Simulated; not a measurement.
Some values are withheld and marked by numbers in brackets.

```json
{"subject": "2H-CrOS monolayer in a perpendicular field", "lattice_ang": [[2.8126, -0.0, 0.0], [-1.4063, 2.4358, -0.0], [0.0, 0.0, 20.6283]], "atoms": [["S", 0.3333, 0.6667, 0.4363], ["Cr", 1.0, 1.0, 0.5119], ["O", 0.3333, 0.6667, 0.5637]], "method": "plane-wave DFT, PBE-D3(BJ), built-in PAW (set soft_1); PAW set soft_1 (and 1 further level or step)", "program": "unnamed code", "settings_of_one_run": "cutoff 420 eV, 18×18×1 k-mesh, smearing width 0.02585 eV, 1 layers, stack 2H-CrOS monolayer, PAW set soft 1", "cost": "4 runs, 78 s in all on 2 threads of Arm Neoverse V1, shared host (the runs of this entry)", "notes": "This run has no spin polarisation, although Cr can carry a moment. The program’s warnings: xc potential rough in thin density. Semilocal functionals give gaps that are too small, and excitons are not included. The main runs have no spin polarisation; a magnetic state could lie lower and would change these results.", "results": {"gap_without_field": "0.267 eV", "ionisation_energy_upper_face": "7.07 eV", "electron_affinity_upper_face": "6.80 eV", "step_between_the_vacuum_levels": "[1]", "equivalent_conductor_thickness_atoms_held": "4.24 Å"}}
```

```json
{"subject": "NbSi2P4 monolayer in a perpendicular field", "lattice_ang": [[3.4821, -0.0, 0.0], [-1.741, 3.0156, 0.0], [0.0, 0.0, 27.4837]], "atoms": [["P", 0.0, 1.0, 0.3275], ["Si", 0.3333, 0.6667, 0.3644], ["P", 0.3333, 0.6667, 0.4457], ["Nb", 0.0, 1.0, 0.5], ["P", 0.3333, 0.6667, 0.5543], ["Si", 0.3333, 0.6667, 0.6356], ["P", 0.0, 1.0, 0.6725]], "method": "plane-wave DFT, PBE-D3(BJ), built-in PAW (set soft_1); PAW set soft_1 (and 1 further level or step)", "program": "unnamed code", "settings_of_one_run": "cutoff 420 eV, 18×18×1 k-mesh, smearing width 0.02585 eV, 1 layers, stack NbSi2P4 monolayer, PAW set soft 1", "cost": "4 runs, 6.4 min in all on 2 threads of Arm Neoverse V1, shared host (the runs of this entry)", "notes": "The program’s warnings: xc potential rough in thin density. The first relaxation ran with spin and lost its moment, and the later runs have none; other magnetic states were not tried. Spin-orbit coupling is left out. The outer anions sit over the metal atoms, one of several polytypes of such layers and not the lowest for every compound.", "results": {"gap_without_field": "none", "work_function_upper_face": "5.48 eV", "equivalent_conductor_thickness_atoms_held": "11.5 Å"}}
```

```json
{"subject": "Hf2NS2 MXene monolayer in a perpendicular field", "lattice_ang": [[3.383, 0.0, 0.0], [-1.6915, 2.9298, 0.0], [0.0, 0.0, 23.6703]], "atoms": [["S", 0.3333, 0.6667, 0.3802], ["Hf", 0.6667, 0.3333, 0.4461], ["N", 1.0, 0.0, 0.5], ["Hf", 0.3333, 0.6667, 0.5539], ["S", 0.6667, 0.3333, 0.6198]], "method": "plane-wave DFT, PBE-D3(BJ), built-in PAW (set soft_1); PAW set soft_1 (and 1 further level or step)", "program": "unnamed code", "settings_of_one_run": "cutoff 420 eV, 18×18×1 k-mesh, smearing width 0.02585 eV, 1 layers, stack Hf2NS2 MXene monolayer, PAW set soft 1", "cost": "4 runs, 6.8 min in all on 2 threads of Arm Neoverse V1, shared host (the runs of this entry)", "notes": "The program’s warnings: xc potential rough in thin density. The first relaxation ran with spin and lost its moment, and the later runs have none; other magnetic states were not tried. Spin-orbit coupling is left out, which matters for the bands of elements this heavy. The MXene’s terminations sit over the metal atoms of its far layer; the site over carbon or nitrogen, which some compounds prefer, was not run.", "results": {"gap_without_field": "none", "work_function_upper_face": "5.57 eV", "equivalent_conductor_thickness_atoms_held": "7.41 Å"}}
```

Fill in the bracketed values.

[1] step between the vacuum levels (2H-CrOS monolayer): 2.48 eV. The two faces differ: the vacuum level above lies 2.48 eV higher than the one below.

[Logs are printed without paths, hosts, clocks, repeated set-up lines and the standing remarks that a program may print on its own settings, such as how far it seeks lower states.]

[Hosts, paths, dates, database ids (printed as entryN), source tags and the programs' standing remarks are cut or masked in the printed files.]

[Maps of the electrostatic potential energy from the program leave out the sawtooth potential of an applied field or a dipole correction, so their vacuum need not be flat; planar profiles and work functions include it.]
